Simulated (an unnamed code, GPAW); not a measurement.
# Screening of a field by O/Pb(111), part 2 of 3

Wanted: the out-of-plane polarisability of O/Pb(111).

GPAW 26.7.0 and the unnamed code; unnamed-code plane waves; slab in vacuum with a dipole correction, relaxation (the session's first sound run).

So far, upper work function (eV): step 2 (relaxing the atoms) 4.09.

### Step 3. Plane waves, PBE

The work function is the vacuum plateau of the electrostatic potential less the Fermi level; a dipole layer lets the two faces have plateaus of their own.

This step: GPAW, PAW setups; slab in vacuum (GPAW 26.7.0).

Input file run.py:

```python
import json
import numpy as np
from ase import Atoms
from gpaw import GPAW, PW

slab = Atoms(
    ['Pb', 'Pb', 'Pb', 'Pb', 'Pb', 'Pb', 'Pb', 'Pb', 'Pb', 'Pb', 'Pb', 'Pb', 'Pb', 'Pb', 'Pb', 'Pb', 'O'],
    positions=[
        [0.00000, -0.00000, 7.00000],
        [1.75009, 1.01041, 9.85788],
        [3.50018, 2.02083, 12.80017],
        [0.00000, -0.00000, 15.63403],
        [1.75009, 3.03124, 7.00000],
        [3.50018, 4.04166, 9.85788],
        [5.23216, 5.06253, 12.80786],
        [1.71600, 3.05093, 15.80014],
        [3.50018, -0.00000, 7.00000],
        [5.25027, 1.01041, 9.85788],
        [7.00036, 1.99992, 12.80786],
        [3.50018, -0.03936, 15.80014],
        [5.25027, 3.03124, 7.00000],
        [7.00036, 4.04166, 9.85788],
        [8.76856, 5.06253, 12.80786],
        [5.28436, 3.05093, 15.80014],
        [3.50018, 2.02083, 16.73773]],
    cell=[[7.00036, -0.0, 0.0], [3.50018, 6.06249, 0.0], [0.0, 0.0, 23.21447]],
    pbc=[True, True, False])

slab.calc = GPAW(mode=PW(500), xc='PBE', kpts={'size': (5, 5, 1), 'gamma': True},
                 occupations={'name': 'fermi-dirac', 'width': 0.1}, nbands='200%',
                 convergence={'density': 1e-05}, maxiter=200,
                 poissonsolver={'dipolelayer': 'xy'},
                 symmetry={'tolerance': 1e-3}, txt='slab.txt')
result = {}
energy = slab.get_potential_energy()
fermi = slab.calc.get_fermi_level()
v = slab.calc.get_electrostatic_potential().mean((0, 1)) - fermi
n = slab.calc.get_pseudo_density().mean((0, 1))
L = slab.cell[2, 2]
z = np.arange(len(v)) * L / len(v)
low, high = slab.positions[:, 2].min(), slab.positions[:, 2].max()
below, above = np.interp([low - 4.8, high + 4.8], z, v)
slopes = [np.interp(x, z, np.gradient(v, z)) for x in (low - 4.8, high + 4.8)]
eps = np.array([[slab.calc.get_eigenvalues(k, s) for k in range(len(slab.calc.get_ibz_k_points()))]
                for s in range(slab.calc.get_number_of_spins())]) - fermi
top, bottom = eps[eps < 0].max(), eps[eps > 0].min()
dipole = slab.get_dipole_moment()[2]
print(f'energy {energy:.4f} eV, Fermi level {fermi:.4f} eV, dipole {dipole:.5f} e A')
print(f'potential 4.8 A off the faces, from the Fermi level: lower {below:.4f} eV, upper {above:.4f} eV')
print(f'slope of the potential there: lower {slopes[0]:.5f}, upper {slopes[1]:.5f} eV/A')
print(f'nearest levels on the mesh: {top:.4f} and {bottom:.4f} eV')
print('magnetic moment', round(slab.get_magnetic_moment(), 3))
result.update(energy=energy, fermi=fermi, dipole=dipole, below=below, above=above, slopes=slopes, edges=[top, bottom],
              z=z.tolist(), v=v.tolist(), n=n.tolist(), positions=slab.positions.tolist(),
              forces=slab.get_forces(apply_constraint=False).tolist(), moments=slab.get_magnetic_moments().tolist())
json.dump(result, open('result.json', 'w'))
```

The run is started by

```console
OMP_NUM_THREADS=1 OPENBLAS_NUM_THREADS=1 python run.py
```

The program printed:

```text
energy -65.6862 eV, Fermi level 1.8216 eV, dipole -0.07207 e A
potential 4.8 A off the faces, from the Fermi level: lower 3.7987 eV, upper 4.1056 eV
slope of the potential there: lower -0.00119, upper 0.00004 eV/A
nearest levels on the mesh: -0.0256 and 0.0298 eV
magnetic moment 0.0
```

Numbers from this step:

```yaml
dipole_along_the_normal: -0.07207 e·Å
levels_nearest_the_fermi_level_on_the_mesh: -0.02561, 0.02977 eV from the Fermi level
upper_work_function: 4.106 eV
lower_work_function: 3.799 eV
```

The electrostatic potential energy of an electron (without an applied field's), less the Fermi level, planar mean oscillates, so the rows of the table below give means over windows of 1 Å about each position, cut where the curve ends. Its maxima inside the range that stand out by 2 % of the span (Å: eV): 8.4: 1.24, 11.3: 1.51, 14.2: 1.42. Its minima: 7.0: -21.7, 9.9: -21.9, 12.8: -21.8, 15.8: -21.6.

Table of electrostatic potential energy of an electron (without an applied field's), less the Fermi level, planar mean by z; means over each step:

| z (Å) | electrostatic potential energy of an electron (without an applied field's), less the Fermi level, planar mean (eV) |
| --- | --- |
| 0 | 3.86 |
| 1 | 3.80 |
| 2 | 3.80 |
| 3 | 3.80 |
| 4 | 3.76 |
| 5 | 3.33 |
| 6 | -1.62 |
| 7 | -17.3 |
| 8 | -2.08 |
| 9 | -4.00 |
| 10 | -16.7 |
| 11 | -0.535 |
| 12 | -4.86 |
| 13 | -16.3 |
| 14 | -0.213 |
| 15 | -5.91 |
| 16 | -15.9 |
| 17 | -0.412 |
| 18 | 3.81 |
| 19 | 4.09 |
| 20 | 4.10 |
| 21 | 4.11 |
| 22 | 4.11 |
| 23 | 4.08 |

Pseudo valence density, planar mean against z:

z (Å), pseudo valence density, planar mean (e/Å³) and a bar:
```
      3.0       0.00 
      3.5       0.00 
      4.0       0.00 
      4.5       0.00 
      5.0       0.01 
      5.5       0.04 #
      6.0       0.15 ####
      6.5       0.53 ##############
      7.0       1.17 ##############################
      7.5       0.52 #############
      8.0       0.17 ####
      8.5       0.11 ###
      9.0       0.24 ######
      9.5       0.73 ###################
     10.0       1.07 ###########################
     10.5       0.38 ##########
     11.0       0.13 ###
     11.5       0.10 ###
     12.0       0.26 #######
     12.5       0.82 #####################
     13.0       1.01 ##########################
     13.5       0.34 #########
     14.0       0.12 ###
     14.5       0.11 ###
     15.0       0.29 #######
     15.5       0.89 #######################
     16.0       0.95 ########################
     16.5       0.42 ###########
     17.0       0.20 #####
     17.5       0.05 #
     18.0       0.01 
     18.5       0.00 
     19.0       0.00 
     19.5       0.00 
     20.0       0.00
```

Force by atom:

```
atom  x (eV/Å)  y (eV/Å)  z (eV/Å)    size
 Pb1    0.0000    0.0000    0.0328  0.0328
 Pb2   -0.0112   -0.0065   -0.0216  0.0252
 Pb3    0.0000    0.0000    0.0014  0.0014
 Pb4    0.0000    0.0000   -0.0180  0.0180
 Pb5   -0.0362    0.0209    0.0575  0.0710
 Pb6    0.0000    0.0129   -0.0216  0.0252
 Pb7   -0.0049    0.0028    0.0014  0.0058
 Pb8    0.0380   -0.0220    0.0078  0.0446
 Pb9    0.0000   -0.0418    0.0575  0.0710
Pb10    0.0112   -0.0065   -0.0216  0.0252
Pb11    0.0000   -0.0057    0.0014  0.0058
Pb12    0.0000    0.0439    0.0078  0.0446
Pb13    0.0362    0.0209    0.0575  0.0710
Pb14    0.0000    0.0000   -0.0875  0.0875
Pb15    0.0049    0.0028    0.0014  0.0058
Pb16   -0.0380   -0.0220    0.0078  0.0446
 O17    0.0000    0.0000   -0.0274  0.0274
```

The potential is flat to 0.001 eV/Å where it is read, so the vacuum is wide enough. The geometry is the other program's minimum; here the largest force on a free atom is 0.045 eV/Å.

### Step 4. In a field

A uniform field along the normal polarises the slab; the atoms stay fixed, so this is the electronic response alone.

Changes to run.py since step 3:

```diff
@@ -4,2 +4,3 @@
 from gpaw import GPAW, PW
+from gpaw.external import ConstantElectricField
 
@@ -32,2 +33,3 @@
                  poissonsolver={'dipolelayer': 'xy'},
+                 external=ConstantElectricField(-0.2, [0, 0, 1]),
                  symmetry={'tolerance': 1e-3}, txt='slab.txt')
```

The program printed:

```text
energy -65.7573 eV, Fermi level 1.8442 eV, dipole -0.64401 e A
potential 4.8 A off the faces, from the Fermi level: lower 2.5309 eV, upper 5.2772 eV
slope of the potential there: lower -0.00081, upper 0.00009 eV/A
nearest levels on the mesh: -0.0240 and 0.0241 eV
magnetic moment 0.0
```

This step gave:

```yaml
dipole_along_the_normal: -0.6440 e·Å
levels_nearest_the_fermi_level_on_the_mesh: -0.02404, 0.02414 eV from the Fermi level
potential_below_the_slab_the_applied_field_s_own_ramp_left_out: 2.531 eV from the Fermi level
potential_above_the_slab_the_applied_field_s_own_ramp_left_out: 5.277 eV from the Fermi level
```

The electrostatic potential energy of an electron (without an applied field's), less the Fermi level, planar mean oscillates, so the rows of the table below give means over windows of 3 Å about each position, cut where the curve ends. Its maxima inside the range that stand out by 2 % of the span (Å: eV): 8.4: 0.604, 11.3: 1.46, 14.3: 1.97, 22.2: 5.28. Its minima: 7.0: -22.6, 9.9: -22.2, 12.8: -21.6, 15.8: -20.7.

Electrostatic potential energy of an electron (without an applied field's), less the Fermi level, planar mean against z; means over each step:

z (Å), electrostatic potential energy of an electron (without an applied field's), less the Fermi level, planar mean (eV) and a bar from the least value:
```
     1.50        2.6 ########################
     4.50        2.0 #######################
     7.50       -8.1 
    10.50       -7.4 ##
    13.50       -6.9 ###
    16.50       -5.6 #####
    19.50        5.2 ##############################
    22.50        5.2 ##############################
```

Force by atom:

```
atom  x (eV/Å)  y (eV/Å)  z (eV/Å)    size
 Pb1    0.0000    0.0000    0.0293  0.0293
 Pb2   -0.0115   -0.0066   -0.0198  0.0238
 Pb3    0.0000    0.0000    0.0034  0.0034
 Pb4    0.0000    0.0000   -0.0194  0.0194
 Pb5   -0.0362    0.0209    0.0535  0.0679
 Pb6    0.0000    0.0132   -0.0198  0.0238
 Pb7   -0.0030    0.0017    0.0034  0.0048
 Pb8    0.0216   -0.0124   -0.0139  0.0285
 Pb9    0.0000   -0.0418    0.0535  0.0679
Pb10    0.0115   -0.0066   -0.0198  0.0238
Pb11    0.0000   -0.0034    0.0034  0.0048
Pb12    0.0001    0.0249   -0.0139  0.0285
Pb13    0.0362    0.0209    0.0535  0.0679
Pb14    0.0000    0.0000   -0.0842  0.0842
Pb15    0.0030    0.0017    0.0034  0.0048
Pb16   -0.0215   -0.0124   -0.0140  0.0285
 O17   -0.0003   -0.0001    0.0336  0.0336
```

The dipole is now -0.644 e Å, against -0.072 in the run without a field.

### Step 5. In a field

Changes to run.py since step 4:

```diff
@@ -33,3 +33,3 @@
                  poissonsolver={'dipolelayer': 'xy'},
-                 external=ConstantElectricField(-0.2, [0, 0, 1]),
+                 external=ConstantElectricField(-0.1, [0, 0, 1]),
                  symmetry={'tolerance': 1e-3}, txt='slab.txt')
```

The program printed:

```text
energy -65.7075 eV, Fermi level 1.8336 eV, dipole -0.35790 e A
potential 4.8 A off the faces, from the Fermi level: lower 3.1633 eV, upper 4.6898 eV
slope of the potential there: lower -0.00098, upper 0.00006 eV/A
nearest levels on the mesh: -0.0248 and 0.0269 eV
magnetic moment 0.0
```

Numbers from this step:

| Property | Result |
| --- | --- |
| dipole along the normal | -0.3579 e·Å |
| levels nearest the Fermi level on the mesh | -0.02481, 0.02691 eV from the Fermi level |
| potential below the slab, the applied field's own ramp left out | 3.163 eV from the Fermi level |
| potential above the slab, the applied field's own ramp left out | 4.690 eV from the Fermi level |

The electrostatic potential energy of an electron (without an applied field's), less the Fermi level, planar mean oscillates, so the rows of the table below give means over windows of 1 Å about each position, cut where the curve ends. Its maxima inside the range that stand out by 2 % of the span (Å: eV): 8.4: 0.924, 11.3: 1.49, 14.3: 1.70, 22.5: 4.69. Its minima: 7.0: -22.2, 9.9: -22.0, 12.8: -21.7, 15.8: -21.1.

The electrostatic potential energy of an electron (without an applied field's), less the Fermi level, planar mean by z; means over each step:

| z (Å) | electrostatic potential energy of an electron (without an applied field's), less the Fermi level, planar mean (eV) |
| --- | --- |
| 0 | 3.45 |
| 1 | 3.16 |
| 2 | 3.16 |
| 3 | 3.16 |
| 4 | 3.12 |
| 5 | 2.71 |
| 6 | -2.17 |
| 7 | -17.8 |
| 8 | -2.45 |
| 9 | -4.26 |
| 10 | -16.9 |
| 11 | -0.594 |
| 12 | -4.82 |
| 13 | -16.1 |
| 14 | 0.0276 |
| 15 | -5.56 |
| 16 | -15.4 |
| 17 | 0.116 |
| 18 | 4.38 |
| 19 | 4.67 |
| 20 | 4.69 |
| 21 | 4.69 |
| 22 | 4.69 |
| 23 | 4.56 |

Force by atom:

```
atom  x (eV/Å)  y (eV/Å)  z (eV/Å)    size
 Pb1    0.0000    0.0000    0.0319  0.0319
 Pb2   -0.0112   -0.0065   -0.0210  0.0247
 Pb3    0.0000    0.0000    0.0020  0.0020
 Pb4    0.0000    0.0000   -0.0190  0.0190
 Pb5   -0.0361    0.0209    0.0563  0.0701
 Pb6    0.0000    0.0130   -0.0210  0.0247
 Pb7   -0.0039    0.0022    0.0018  0.0048
 Pb8    0.0298   -0.0171   -0.0038  0.0346
 Pb9    0.0000   -0.0417    0.0563  0.0701
Pb10    0.0112   -0.0065   -0.0210  0.0247
Pb11    0.0000   -0.0045    0.0018  0.0048
Pb12    0.0001    0.0344   -0.0038  0.0346
Pb13    0.0361    0.0209    0.0563  0.0701
Pb14    0.0000    0.0000   -0.0860  0.0860
Pb15    0.0039    0.0022    0.0018  0.0048
Pb16   -0.0298   -0.0172   -0.0038  0.0346
 O17   -0.0003   -0.0001    0.0036  0.0037
```

The dipole is now -0.358 e Å, against -0.072 in the run without a field.

### Step 6. In a field

Changes to run.py since step 5:

```diff
@@ -33,3 +33,3 @@
                  poissonsolver={'dipolelayer': 'xy'},
-                 external=ConstantElectricField(-0.1, [0, 0, 1]),
+                 external=ConstantElectricField(-0.05, [0, 0, 1]),
                  symmetry={'tolerance': 1e-3}, txt='slab.txt')
```

The program printed:

```text
energy -65.6933 eV, Fermi level 1.8277 eV, dipole -0.21492 e A
potential 4.8 A off the faces, from the Fermi level: lower 3.4806 eV, upper 4.3975 eV
slope of the potential there: lower -0.00108, upper 0.00005 eV/A
nearest levels on the mesh: -0.0252 and 0.0284 eV
magnetic moment 0.0
```

The electrostatic potential energy of an electron (without an applied field's), less the Fermi level, planar mean oscillates, so the rows of the table below give means over windows of 1 Å about each position, cut where the curve ends. Its maxima inside the range that stand out by 2 % of the span (Å: eV): 8.4: 1.08, 11.3: 1.50, 14.3: 1.56. Its minima: 7.0: -21.9, 9.9: -21.9, 12.8: -21.7, 15.8: -21.4.

Electrostatic potential energy of an electron (without an applied field's), less the Fermi level, planar mean against z; means over each step:

z (Å), electrostatic potential energy of an electron (without an applied field's), less the Fermi level, planar mean (eV) and a bar from the least value:
```
        0        3.7 #############################
        1        3.5 #############################
        2        3.5 #############################
        3        3.5 #############################
        4        3.4 #############################
        5        3.0 ############################
        6       -1.9 #####################
        7      -17.5 
        8       -2.3 #####################
        9       -4.1 ##################
       10      -16.8 #
       11       -0.6 #######################
       12       -4.8 #################
       13      -16.2 ##
       14       -0.1 ########################
       15       -5.7 ################
       16      -15.6 ###
       17       -0.1 ########################
       18        4.1 ##############################
       19        4.4 ##############################
       20        4.4 ##############################
       21        4.4 ##############################
       22        4.4 ##############################
       23        4.3 ##############################
```

### Step 7. Field on

Changes to run.py since step 6:

```diff
@@ -33,3 +33,3 @@
                  poissonsolver={'dipolelayer': 'xy'},
-                 external=ConstantElectricField(-0.05, [0, 0, 1]),
+                 external=ConstantElectricField(0.05, [0, 0, 1]),
                  symmetry={'tolerance': 1e-3}, txt='slab.txt')
```

The program printed:

```text
energy -65.6864 eV, Fermi level 1.8152 eV, dipole 0.07132 e A
potential 4.8 A off the faces, from the Fermi level: lower 4.1176 eV, upper 3.8142 eV
slope of the potential there: lower -0.00132, upper 0.00004 eV/A
nearest levels on the mesh: -0.0260 and 0.0311 eV
magnetic moment 0.0
```

The electrostatic potential energy of an electron (without an applied field's), less the Fermi level, planar mean oscillates, so the rows of the table below give means over windows of 1 Å about each position, cut where the curve ends. Its maxima inside the range that stand out by 2 % of the span (Å: eV): 8.4: 1.40, 11.3: 1.53, 14.2: 1.29. Its minima: 7.0: -21.5, 9.9: -21.8, 12.8: -21.9, 15.8: -21.8.

The electrostatic potential energy of an electron (without an applied field's), less the Fermi level, planar mean by z; means over each step:

z (Å), electrostatic potential energy of an electron (without an applied field's), less the Fermi level, planar mean (eV) and a bar from the least value:
```
        0        4.1 ##############################
        1        4.1 ##############################
        2        4.1 ##############################
        3        4.1 ##############################
        4        4.1 ##############################
        5        3.6 #############################
        6       -1.3 ######################
        7      -17.1 
        8       -1.9 #####################
        9       -3.9 ###################
       10      -16.7 #
       11       -0.5 #######################
       12       -4.9 #################
       13      -16.3 #
       14       -0.3 ########################
       15       -6.1 ################
       16      -16.1 #
       17       -0.7 #######################
       18        3.5 #############################
       19        3.8 ##############################
       20        3.8 ##############################
       21        3.8 ##############################
       22        3.8 ##############################
       23        3.8 ##############################
```

### Step 8. Field on

Changes to run.py since step 7:

```diff
@@ -33,3 +33,3 @@
                  poissonsolver={'dipolelayer': 'xy'},
-                 external=ConstantElectricField(0.05, [0, 0, 1]),
+                 external=ConstantElectricField(0.1, [0, 0, 1]),
                  symmetry={'tolerance': 1e-3}, txt='slab.txt')
```

The program printed:

```text
energy -65.6937 eV, Fermi level 1.8083 eV, dipole 0.21438 e A
potential 4.8 A off the faces, from the Fermi level: lower 4.4374 eV, upper 3.5241 eV
slope of the potential there: lower -0.00147, upper 0.00003 eV/A
nearest levels on the mesh: -0.0264 and 0.0326 eV
magnetic moment 0.0
```

The electrostatic potential energy of an electron (without an applied field's), less the Fermi level, planar mean oscillates, so the rows of the table below give means over windows of 1 Å about each position, cut where the curve ends. Its maxima inside the range that stand out by 2 % of the span (Å: eV): 8.4: 1.56, 11.3: 1.54, 14.2: 1.16. Its minima: 7.0: -21.3, 9.9: -21.7, 12.8: -21.9, 15.8: -22.0.

Electrostatic potential energy of an electron (without an applied field's), less the Fermi level, planar mean against z; means over each step:

```csv
z (Å),"electrostatic potential energy of an electron (without an applied field's), less the Fermi level, planar mean (eV)"
0,4.26
1,4.44
2,4.44
3,4.43
4,4.39
5,3.95
6,-1.06
7,-16.8
8,-1.72
9,-3.74
10,-16.6
11,-0.475
12,-4.90
13,-16.4
14,-0.453
15,-6.25
16,-16.3
17,-0.940
18,3.24
19,3.51
20,3.52
21,3.52
22,3.52
23,3.60
```

The dipole is now 0.214 e Å, against -0.072 in the run without a field.

### Step 9. In a field

Changes to run.py since step 8:

```diff
@@ -33,3 +33,3 @@
                  poissonsolver={'dipolelayer': 'xy'},
-                 external=ConstantElectricField(0.1, [0, 0, 1]),
+                 external=ConstantElectricField(0.2, [0, 0, 1]),
                  symmetry={'tolerance': 1e-3}, txt='slab.txt')
```

The program printed:

```text
energy -65.7297 eV, Fermi level 1.7939 eV, dipole 0.50106 e A
potential 4.8 A off the faces, from the Fermi level: lower 5.0796 eV, upper 2.9441 eV
slope of the potential there: lower -0.00182, upper 0.00002 eV/A
nearest levels on the mesh: -0.0271 and 0.0353 eV
magnetic moment 0.0
```

The electrostatic potential energy of an electron (without an applied field's), less the Fermi level, planar mean oscillates, so the rows of the table below give means over windows of 2.9 Å about each position, cut where the curve ends. Its maxima inside the range that stand out by 2 % of the span (Å: eV): 0.5: 5.08, 8.4: 1.88, 11.3: 1.57, 14.2: 0.897. Its minima: 7.0: -20.8, 9.9: -21.5, 12.8: -22.0, 15.8: -22.4.

Electrostatic potential energy of an electron (without an applied field's), less the Fermi level, planar mean against z; means over each step:

z (Å), electrostatic potential energy of an electron (without an applied field's), less the Fermi level, planar mean (eV) and a bar from the least value:
```
     1.45        5.0 ##############################
     4.35        4.7 #############################
     7.25       -6.5 #####
    10.15       -7.1 ###
    13.05       -7.7 ##
    15.95       -8.6 
    18.85        2.8 #########################
    21.75        3.0 ##########################
```

The dipole is now 0.501 e Å, against -0.072 in the run without a field.

[end of part 2 of 3]

[Logs are printed without paths, hosts, clocks, repeated set-up lines and the standing remarks that a program may print on its own settings, such as how far it seeks lower states.]

[Hosts, paths, dates, database ids (printed as entryN), source tags and the programs' standing remarks are cut or masked in the printed files.]
